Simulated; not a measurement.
# YAgPt in the AlB2 type: lattice stability ahead of a resistivity run

Question: is the lattice of YAgPt in the AlB2 type stable, and if so, what are its coupling constant and resistivity?

Calculated with an electronic-structure code; DFT PBEsol, scalar-relativistic, plane waves, PAW; PAW set soft_1.

The structure was built from a prototype and need not be the compound's stable phase.

## 1. The starting structure

Symmetry: P-6m2, No. 187, hexagonal system. The conventional cell has a = 4.155 Å, b = 4.155 Å, c = 4.363 Å, α = 90.00°, β = 90.00°, γ = 120.00°. Nearest to Y lie 6 Pt at 3.24 Å and 6 Ag at 3.24 Å. Nearest to Ag lie 3 Pt at 2.40 Å and 6 Y at 3.24 Å. Nearest to Pt lie 3 Ag at 2.40 Å and 6 Y at 3.24 Å. Farther neighbours are not listed.

Coordinates:

```cif
data_structure
_symmetry_space_group_name_H-M 'P-6m2'
_symmetry_Int_Tables_number 187
_cell_length_a 4.1553
_cell_length_b 4.1553
_cell_length_c 4.3631
_cell_angle_alpha 90.000
_cell_angle_beta 90.000
_cell_angle_gamma 120.000
_cell_volume 65.24
loop_
_atom_site_label
_atom_site_type_symbol
_atom_site_symmetry_multiplicity
_atom_site_Wyckoff_symbol
_atom_site_fract_x
_atom_site_fract_y
_atom_site_fract_z
_atom_site_occupancy
Y1 Y 1 a 0.00000 0.00000 0.00000 1
Ag1 Ag 1 d 0.33333 0.66667 0.50000 1
Pt1 Pt 1 f 0.66667 0.33333 0.50000 1
```

## 2. Relaxing cell and atoms

Lattice constant and positions set the bands and the force constants, so the cell is relaxed first.

Contents of input.yaml:

```yaml
crystal:
  lattice:
    - [4.15532, 0.0, 0.0]
    - [-2.07766, 3.59861, 0.0]
    - [0.0, 0.0, 4.36308]
  atoms:
    - { symbol: "Y", position: [0.0, 0.0, 0.0] }
    - { symbol: Ag, position: [0.33333333, 0.66666667, 0.5] }
    - { symbol: Pt, position: [0.66666667, 0.33333333, 0.5] }
kpoints:
  mp_grid: { grid: [9, 9, 8] }
hamiltonian:
  xc: pbesol
  pseudopotentials: { kind: paw, paw: { folder: soft_1 }, xc_functional: pbe }
scf:
  occupations: { method: gaussian, width: 0.1 }
output:
  forces: true
  stress: true
  eigenvalues: true
relax:
  adjacent_minimum: "off"
  f_tol: 0.005
  max_steps: 80
  cell: { stress_tol: 0.05 }
```

Command:

```sh
> dft run input.yaml --threads 4 --pin off --max-ram 12288MiB --backend cpu --events-out ev --progress --plain --runs-dir out
```

Numbers of over 12 decimals in the logs are rounded to 6 here.

The log of the run:

```text
Engine: dft, aarch64-unknown-linux-gnu
Pseudopotentials: kind: paw
Pseudopotential: Y, paw, valence charge 11, recommended cutoff 420 eV (normal), soft_1/Y.paw
Pseudopotential: Ag, paw, valence charge 19, recommended cutoff 420 eV (normal), soft_1/Ag.paw
Pseudopotential: Pt, paw, valence charge 18, recommended cutoff 420 eV (normal), soft_1/Pt.paw
Functional definition: PBEsol
  exchange = pbesol_x
  correlation = pbesol_c
Crystal: 3 atoms, lattice volume = 65.243 Å³
Basis set: ecut = 420 eV, 1245 PW (Γ), exchange–correlation on 60×60×60 points (8 copies of the dense FFT grid, shifted against one another)
Bands: 29, of which v1, the nominal top of the filled ones, is band 24 counted from 1 (23 counted from 0)
Symmetry: 12 space group operations
Space group: P-6m2 (ITA 187), of the structure as read, at distance tolerance 4.0e-5 Å
k-points: 60 of 648 (time reversal used)
Non-local potential: Y, projectors of the file, l = 0: 3, l = 1: 2, l = 2: 2, l = 3: 1
Non-local potential: Ag, projectors of the file, l = 0: 3, l = 1: 2, l = 2: 2, l = 3: 1
Non-local potential: Pt, projectors of the file, l = 0: 3, l = 1: 2, l = 2: 2, l = 3: 1
PAW form: soft (Blöchl's): semilocal exchange-correlation on the pseudo side does not see the compensation charge
PAW frozen core: Y, regenerated for the run's functional, and the local potential with it (the file was generated under x = pbe(κ = 0.804, μ = 0.219515), c = pbe(β = 0.066725))
PAW frozen core: Ag, regenerated for the run's functional, and the local potential with it (the file was generated under x = pbe(κ = 0.804, μ = 0.219515), c = pbe(β = 0.066725))
PAW frozen core: Pt, regenerated for the run's functional, and the local potential with it (the file was generated under x = pbe(κ = 0.804, μ = 0.219515), c = pbe(β = 0.066725))
PAW one-centre angular grid: Y, 590 points (default); XC on 64 Gauss nodes
PAW one-centre angular grid: Ag, 590 points (default); XC on 64 Gauss nodes
PAW one-centre angular grid: Pt, 590 points (default); XC on 64 Gauss nodes
Initial density: superposition of atomic densities (chi_scale 0.1, normalization cell, long waves kept (reshape's long-wave potential 0.00 eV rms))
Initial wavefunctions: pseudopotential atomic-orbital guess
Functional: x = pbesol(κ = 0.804, μ = 0.123457), c = pbesol(β = 0.046)
SCF iter   1: F=—  HF=-23708.699206 eV  |F-HF|=—  |Δ(HF+E_count)|=         —  Δρ=1.87e-1  dr2=4.55e1  ethr=3.10e-3  ⟨swp⟩=4.4  Hψ=5809  notcnv=0
preconditioner: auto → Kerker (q_TF=auto, 2.592 Å⁻¹)  [metal: Δε(μ)=0.019 eV  Ē_g=4.792 eV  σ=0.100 eV  W_gap=0.11  n_scr=20 (ndim 8)  ℏωp=22.5 eV  f_vac=0.000  D(μ)=2.05/eV (n_scr^D=20)]
SCF iter   2: F=—  HF=-23704.508191 eV  |F-HF|=—  |Δ(HF+E_count)|=    4.19e0  Δρ=8.31e-2  dr2=1.02e1  ethr=3.10e-3  ⟨swp⟩=2.6  Hψ=3795  notcnv=0  defer=27
SCF iter   3: F=—  HF=-23703.425417 eV  |F-HF|=—  |Δ(HF+E_count)|=    1.08e0  Δρ=1.65e-2  dr2=3.62e-1  ethr=3.10e-3  ⟨swp⟩=2.5  Hψ=2813  notcnv=0  defer=29
SCF iter   4: F=—  HF=-23703.353102 eV  |F-HF|=—  |Δ(HF+E_count)|=   7.23e-2  Δρ=6.14e-3  dr2=6.22e-2  ethr=7.54e-4  ⟨swp⟩=2.3  Hψ=2526  notcnv=0  defer=32
SCF iter   5: F=—  HF=-23703.340338 eV  |F-HF|=—  |Δ(HF+E_count)|=   1.28e-2  Δρ=2.28e-3  dr2=5.86e-3  ethr=1.30e-4  ⟨swp⟩=2.2  Hψ=2119  notcnv=0  defer=32
SCF iter   6: F=—  HF=-23703.339337 eV  |F-HF|=—  |Δ(HF+E_count)|=   1.00e-3  Δρ=6.23e-4  dr2=3.22e-4  ethr=1.22e-5  ⟨swp⟩=2.2  Hψ=2177  notcnv=0  defer=32
SCF iter   7: F=—  HF=-23703.339247 eV  |F-HF|=—  |Δ(HF+E_count)|=   9.00e-5  Δρ=1.49e-4  dr2=2.45e-5  ethr=6.70e-7  ⟨swp⟩=2.0  Hψ=2620  notcnv=0  defer=32
SCF iter   8: F=—  HF=-23703.339252 eV  |F-HF|=—  |Δ(HF+E_count)|=   4.98e-6  Δρ=4.10e-5  dr2=2.11e-6  ethr=5.11e-8  ⟨swp⟩=2.5  Hψ=2713  notcnv=0  defer=32
SCF iter   9: F=-23703.339251 eV  HF=-23703.339251 eV  |F-HF|=3.93e-8  |Δ(HF+E_count)|=   3.25e-7  Δρ=1.02e-5  dr2=9.19e-8  ethr=2.08e-10  ⟨swp⟩=6.4  Hψ=7377  notcnv=0
SCF 1 converged in 9 iterations: F = -23703.339251 eV  dr2 = 9.19e-8
  greatest PAW one-centre occupation: 1.001 electrons in one spin orbital (limit 2), on the Ag atom at site 1 (counted from 0), in its partial waves of l = 0
relax step   1: F+E_penalty+E_count = -23703.33925126 eV  Δ(F+E_penalty+E_count) = +0.000e0 eV  max|allowed force component| = 2.621e-16 eV/Å  Δτ_max = 0.0000 Å  P = +8.220 GPa  Ω = 65.243 Å³  (9 SCF iters, dr2 threshold 1.00e-7 eV, accepted)
Crystal: 3 atoms, lattice volume = 67.266 Å³
Basis set: ecut = 420 eV, 1291 PW (Γ), exchange–correlation on 60×60×60 points (8 copies of the dense FFT grid, shifted against one another)
Initial density: handed on by an earlier stage of this run
Initial wavefunctions: those handed on with the density
iter 1 solved again at ethr=1.41e-4 eV; its pass at ethr=3.10e-3 eV (dr2=6.76e-2 eV) is discarded
SCF iter   1: F=—  HF=-23703.988065 eV  |F-HF|=—  |Δ(HF+E_count)|=         —  Δρ=7.43e-3  dr2=6.82e-2  ethr=1.41e-4  ⟨swp⟩=1.0  Hψ=8904  notcnv=0
preconditioner: auto → Kerker (q_TF=auto, 2.579 Å⁻¹)  [metal: Δε(μ)=0.032 eV  Ē_g=9.903 eV  σ=0.100 eV  W_gap=0.18  n_scr=20 (ndim 8)  ℏωp=24.8 eV  f_vac=0.000  D(μ)=1.93/eV (n_scr^D=20)]
SCF iter   2: F=—  HF=-23703.976105 eV  |F-HF|=—  |Δ(HF+E_count)|=   1.20e-2  Δρ=3.37e-3  dr2=1.06e-2  ethr=1.41e-4  ⟨swp⟩=2.2  Hψ=2364  notcnv=0
SCF iter   3: F=—  HF=-23703.973788 eV  |F-HF|=—  |Δ(HF+E_count)|=   2.32e-3  Δρ=1.40e-3  dr2=2.31e-3  ethr=2.20e-5  ⟨swp⟩=1.9  Hψ=2014  notcnv=0
SCF iter   4: F=—  HF=-23703.973238 eV  |F-HF|=—  |Δ(HF+E_count)|=   5.50e-4  Δρ=2.79e-4  dr2=6.68e-5  ethr=4.81e-6  ⟨swp⟩=2.0  Hψ=2338  notcnv=0
SCF iter   5: F=—  HF=-23703.973237 eV  |F-HF|=—  |Δ(HF+E_count)|=   9.55e-7  Δρ=1.54e-4  dr2=1.87e-5  ethr=1.39e-7  ⟨swp⟩=2.0  Hψ=2472  notcnv=0
SCF iter   6: F=—  HF=-23703.973233 eV  |F-HF|=—  |Δ(HF+E_count)|=   3.27e-6  Δρ=5.40e-5  dr2=2.59e-6  ethr=3.90e-8  ⟨swp⟩=2.0  Hψ=2441  notcnv=0
SCF iter   7: F=-23703.973233 eV  HF=-23703.973233 eV  |F-HF|=4.44e-8  |Δ(HF+E_count)|=   3.79e-7  Δρ=1.01e-5  dr2=1.15e-7  ethr=6.25e-10  ⟨swp⟩=3.1  Hψ=6295  notcnv=0
SCF 2 converged in 7 iterations: F = -23703.973233 eV  dr2 = 1.15e-7
relax step   2: F+E_penalty+E_count = -23703.97323291 eV  Δ(F+E_penalty+E_count) = -6.340e-1 eV  max|allowed force component| = 1.234e-16 eV/Å  Δτ_max = 0.0000 Å  P = -0.458 GPa  Ω = 67.266 Å³  energy of the carried Pulay correction = -8.196e-4 eV  (7 SCF iters, dr2 threshold 3.00e-7 eV, accepted)
Crystal: 3 atoms, lattice volume = 65.264 Å³
iter 1 solved again at ethr=8.86e-5 eV; its pass at ethr=3.10e-3 eV (dr2=4.25e-2 eV) is discarded
[...]
SCF iter   4: F=—  HF=-23704.246196 eV  |F-HF|=—  |Δ(HF+E_count)|=   5.13e-4  Δρ=2.67e-4  dr2=6.12e-5  ethr=3.31e-6  ⟨swp⟩=2.1  Hψ=2438  notcnv=0
SCF iter   5: F=—  HF=-23704.246181 eV  |F-HF|=—  |Δ(HF+E_count)|=   1.56e-5  Δρ=1.47e-4  dr2=1.68e-5  ethr=1.27e-7  ⟨swp⟩=2.0  Hψ=3056  notcnv=0
SCF iter   6: F=—  HF=-23704.246177 eV  |F-HF|=—  |Δ(HF+E_count)|=   4.07e-6  Δρ=3.94e-5  dr2=1.48e-6  ethr=3.50e-8  ⟨swp⟩=2.0  Hψ=2898  notcnv=0
SCF iter   7: F=-23704.246176 eV  HF=-23704.246176 eV  |F-HF|=1.60e-8  |Δ(HF+E_count)|=   1.79e-7  Δρ=1.09e-5  dr2=7.64e-8  ethr=6.25e-10  ⟨swp⟩=5.0  Hψ=6822  notcnv=0
SCF 3 converged in 7 iterations: F = -23704.246176 eV  dr2 = 7.64e-8
relax step   3: F+E_penalty+E_count = -23704.24617637 eV  Δ(F+E_penalty+E_count) = -2.729e-1 eV  max|allowed force component| = 6.823e-17 eV/Å  Δτ_max = 0.0000 Å  P = +0.078 GPa  Ω = 65.264 Å³  energy of the carried Pulay correction = -3.875e-4 eV  (7 SCF iters, dr2 threshold 3.00e-7 eV, accepted)
[... from here on, the SCF cycles and remarks between the steps are left out ...]
relax step   4: F+E_penalty+E_count = -23704.46870735 eV  Δ(F+E_penalty+E_count) = -2.225e-1 eV  max|allowed force component| = 1.627e-16 eV/Å  Δτ_max = 0.0000 Å  P = -0.059 GPa  Ω = 63.589 Å³  energy of the carried Pulay correction = -4.132e-5 eV  (6 SCF iters, dr2 threshold 3.00e-7 eV, accepted)
relax step   5: F+E_penalty+E_count = -23704.57518897 eV  Δ(F+E_penalty+E_count) = -1.065e-1 eV  max|allowed force component| = 2.174e-16 eV/Å  Δτ_max = 0.0000 Å  P = +0.503 GPa  Ω = 61.619 Å³  energy of the carried Pulay correction = +4.181e-4 eV  (7 SCF iters, dr2 threshold 3.00e-7 eV, accepted)
relax step   6: F+E_penalty+E_count = -23704.61374688 eV  Δ(F+E_penalty+E_count) = -3.856e-2 eV  max|allowed force component| = 5.860e-17 eV/Å  Δτ_max = 0.0000 Å  P = +0.298 GPa  Ω = 60.504 Å³  energy of the carried Pulay correction = +6.651e-4 eV  (7 SCF iters, dr2 threshold 3.00e-7 eV, accepted)
relax step   7: F+E_penalty+E_count = -23704.61415026 eV  Δ(F+E_penalty+E_count) = -4.034e-4 eV  max|allowed force component| = 1.172e-16 eV/Å  Δτ_max = 0.0000 Å  P = +0.190 GPa  Ω = 59.950 Å³  energy of the carried Pulay correction = +7.875e-4 eV  (6 SCF iters, dr2 threshold 3.00e-7 eV, accepted)
relax step   8: F+E_penalty+E_count = -23704.61631431 eV  Δ(F+E_penalty+E_count) = -2.164e-3 eV  max|allowed force component| = 8.943e-17 eV/Å  Δτ_max = 0.0000 Å  P = -0.096 GPa  Ω = 60.334 Å³  energy of the carried Pulay correction = +6.857e-4 eV  (6 SCF iters, dr2 threshold 3.00e-7 eV, accepted)
relax step   9: F+E_penalty+E_count = -23704.61637759 eV  Δ(F+E_penalty+E_count) = -6.328e-5 eV  max|allowed force component| = 2.097e-16 eV/Å  Δτ_max = 0.0000 Å  P = +0.043 GPa  Ω = 60.307 Å³  energy of the carried Pulay correction = +6.988e-4 eV  (4 SCF iters, dr2 threshold 7.21e-8 eV, accepted)
relax step  10: F+E_penalty+E_count = -23704.61637539 eV  Δ(F+E_penalty+E_count) = +2.204e-6 eV  max|allowed force component| = 2.113e-16 eV/Å  Δτ_max = 0.0000 Å  P = +0.001 GPa  Ω = 60.323 Å³  energy of the carried Pulay correction = +6.931e-4 eV  (4 SCF iters, dr2 threshold 8.31e-9 eV, accepted)
relax step  11: F+E_penalty+E_count = -23704.61858967 eV  Δ(F+E_penalty+E_count) = -2.214e-3 eV  max|allowed force component| = 2.128e-16 eV/Å  Δτ_max = 0.0000 Å  P = +0.062 GPa  Ω = 60.323 Å³  stress off target by 1.10e-1 GPa  SCF on the basis re-selected at this cell (its energy is not comparable with the rows above)  (8 SCF iters)
relax step  12: F+E_penalty+E_count = -23704.61860694 eV  Δ(F+E_penalty+E_count) = -1.727e-5 eV  max|allowed force component| = 8.018e-17 eV/Å  Δτ_max = 0.0000 Å  P = +0.003 GPa  Ω = 60.329 Å³  energy of the carried Pulay correction = -5.490e-6 eV  (4 SCF iters, dr2 threshold 3.00e-8 eV, accepted)
iter 1 solved again at ethr=3.46e-8 eV; its pass at ethr=3.10e-3 eV (dr2=1.66e-5 eV) is discarded
SCF iter   1: F=—  HF=-23704.618606 eV  |F-HF|=—  |Δ(HF+E_count)|=         —  Δρ=3.48e-6  dr2=7.44e-9  ethr=3.46e-8  ⟨swp⟩=3.0  Hψ=10519  notcnv=0
SCF iter   2: F=—  HF=-23704.618614 eV  |F-HF|=—  |Δ(HF+E_count)|=   7.62e-6  Δρ=1.98e-6  dr2=2.91e-9  ethr=1.55e-11  ⟨swp⟩=2.8  Hψ=3329  notcnv=0
SCF iter   3: F=—  HF=-23704.618614 eV  |F-HF|=—  |Δ(HF+E_count)|=  4.37e-11  Δρ=8.81e-7  dr2=6.71e-10  ethr=6.06e-12  ⟨swp⟩=2.1  Hψ=2805  notcnv=0
SCF iter   4: F=—  HF=-23704.618614 eV  |F-HF|=—  |Δ(HF+E_count)|=  1.38e-10  Δρ=2.61e-7  dr2=5.38e-11  ethr=1.40e-12  ⟨swp⟩=2.0  Hψ=2365  notcnv=0
SCF iter   5: F=-23704.618614 eV  HF=-23704.618614 eV  |F-HF|=7.28e-12  |Δ(HF+E_count)|=    0.00e0  Δρ=8.58e-8  dr2=6.75e-12  ethr=1.00e-12  ⟨swp⟩=5.2  Hψ=6816  notcnv=0
SCF 13 converged in 5 iterations: F = -23704.618614 eV  dr2 = 6.75e-12
relax step  13: F+E_penalty+E_count = -23704.61861352 eV  Δ(F+E_penalty+E_count) = -6.580e-6 eV  max|allowed force component| = 6.785e-17 eV/Å  Δτ_max = 0.0000 Å  P = +0.003 GPa  Ω = 60.329 Å³  stress off target by 3.94e-3 GPa  SCF on the basis re-selected at this cell (its energy is not comparable with the rows above)  (5 SCF iters)
basis re-selected at this cell: Δ(F+E_penalty+E_count) = -6.580e-6 eV, ΔP = -0.000 GPa vs the last step (what re-selecting the basis moved, of the pressure what is left beyond the Pulay correction that the steps carried, after the strain that the cell walked since its last selection, with what the two solves' SCF thresholds leave and, on support functions, any second-order correction that the steps lacked; it is no m [...]
SCF converged after 5 iterations
Free energy (F): -23704.618614 eV
Harris-Foulkes:  -23704.618614 eV  (|F-HF|=7.28e-12)
Internal energy: -23704.611814 eV  (E = F + TS)
E sigma→0 (E₀):  -23704.615214 eV
Entropy (-TS):   -0.006800 eV (-2.267 meV/atom)
Fermi energy:    15.844788 eV
--- Per-component energies (eV) ---
  E_band       = -578.744328
  E_kinetic    = 1383.528164
  E_local      = -5010.049889  (includes V_loc(G=0)·N_el)
  E_nonlocal   = 269.158584
  E_hartree    = 2159.314660
  E_xc         = -568.008833
  E_vxc        = -678.905098  (∫ρ·V_xc dr)
  E_paw        = -15997.862748  (= ΣΔE_a)
  E_vpaw       = -861.106798  (= ΣTr[D̂ρ^β])
  E_aug_tail   = 0.001505  (compensation charges beyond the density's cutoff)
  E_ewald      = -5941.451802
  E_core_change = 0.758545  (= ΣΔE_core)
  E_smearing   = -0.006800  (= −TS)
  E_closure    = -0.000000  (closes the sum)
  Σ components = -23704.618614   (vs F -23704.618614, Δ=0.00e0)
--- Forces (eV/Å), atoms counted from 1 ---
  atom   1  Y      0.00000000     0.00000000     0.00000000
  atom   2  Ag    -0.00000000    -0.00000000    -0.00000000
  atom   3  Pt    -0.00000000    -0.00000000    -0.00000000
  max |Σ_I F_I| component: 1.06e-16 eV/Å
--- Stress (GPa, compression-positive) ---
        0.003944      -0.000000       0.000000
        0.000000       0.003944       0.000000
        0.000000       0.000000       0.001670
  P = ⅓ Tr σ = 0.0032 GPa (0.032 kbar)
--- Band table (eV; the first three rows and the last of 60) ---
  k-point 0: bands = [... 20 lower, 12.5377, 13.7825, 13.7825, 16.0846, 16.0846, 16.4276, 20.2180, 20.2180, ... 1 higher]
  k-point 1: bands = [... 20 lower, 12.6736, 13.6415, 13.6415, 16.5091, 16.5091, 16.7618, 19.8445, 19.8445, ... 1 higher]
  k-point 2: bands = [... 20 lower, 13.2589, 13.3851, 13.3851, 17.2578, 17.5082, 17.5082, 19.2764, 19.2764, ... 1 higher]
  k-point 59: bands = [... 20 lower, 13.3757, 14.0034, 14.5109, 15.4459, 16.2922, 16.3087, 17.1582, 20.4310, ... 1 higher]
--- Relaxed structure (11 steps of the walk, 11 accepted, 2 SCFs on fresh bases) ---
  F+E_penalty+E_count = -23704.61861352 eV   max|allowed force component| = 6.785e-17 eV/Å   (the final SCF, on the basis selected at the relaxed cell)
  cell:  # Å, volume = 60.3287 Å³
    - [4.574914, 0, 1.0470716729230639e-17]
    - [-2.287457, 3.961991, -5.235358364615318e-18]
    - [1.099424154186977e-17, 0, 3.328342]
  atoms:
    - { symbol: Y, position: [0, 0, 0] }
    - { symbol: Ag, position: [0.333333, 0.666667, 0.500000] }
    - { symbol: Pt, position: [0.666667, 0.333333, 0.500000] }
```

Elapsed: 45 s, on 4 threads of Arm Neoverse V1, shared host; peak memory 0.51 GiB; 2.8 min of CPU time.

Step by step:

```
step  energy less that of the first step (eV)  largest force component (eV/Å)  pressure (GPa)  volume (Å³)
   1                                   0.0000                          0.0000            8.22        65.24
   2                                  -0.6340                          0.0000           -0.46        67.27
   3                                  -0.9069                          0.0000            0.08        65.26
   4                                  -1.1295                          0.0000           -0.06        63.59
   5                                  -1.2359                          0.0000            0.50        61.62
   6                                  -1.2745                          0.0000            0.30        60.50
   7                                  -1.2749                          0.0000            0.19        59.95
   8                                  -1.2771                          0.0000           -0.10        60.33
   9                                  -1.2771                          0.0000            0.04        60.31
  10                                  -1.2771                          0.0000            0.00        60.32
 11*                                  -1.2793                          0.0000            0.06        60.32
  12                                  -1.2794                          0.0000            0.00        60.33
 13*                                  -1.2794                          0.0000            0.00        60.33
```

Relaxation steps marked * repeat the geometry before them on a plane-wave basis chosen anew for their cell, so energy and pressure can jump there.

The run keeps the 12 symmetry operations that it works with, so distortions that break them were not tested.

```
     cell as run  before  after   change
           a (Å)   4.155  4.575  +10.1 %
           b (Å)   4.155  4.575  +10.1 %
           c (Å)   4.363  3.328  -23.7 %
volume (Å³/atom)   21.75  20.11   -7.5 %
```

Final coordinates:

```xyz
3
Lattice="4.5749 0.0000 0.0000 -2.2875 3.9620 0.0000 0.0000 0.0000 3.3283" Properties=species:S:1:pos:R:3 pbc="T T T"
Y     0.0000    0.0000    0.0000
Ag    0.0000    2.6413    1.6642
Pt    2.2875    1.3207    1.6642
```

This step gave:

| Quantity | Value |
| --- | --- |
| pressure | 0.003186 GPa |
| volume per atom | 20.11 Å³/atom |
| metallic on mesh | yes |
| gap on the k-mesh | 0 eV |

The largest force is now zero by symmetry and the largest stress component 0.0039 GPa.

(Continued in part 2 of 4.)

[Logs are printed without paths, hosts, clocks, repeated set-up lines and the standing remarks that a program may print on its own settings, such as how far it seeks lower states.]

[Hosts, paths, dates, database ids (printed as entryN), source tags and the programs' standing remarks are cut or masked in the printed files.]
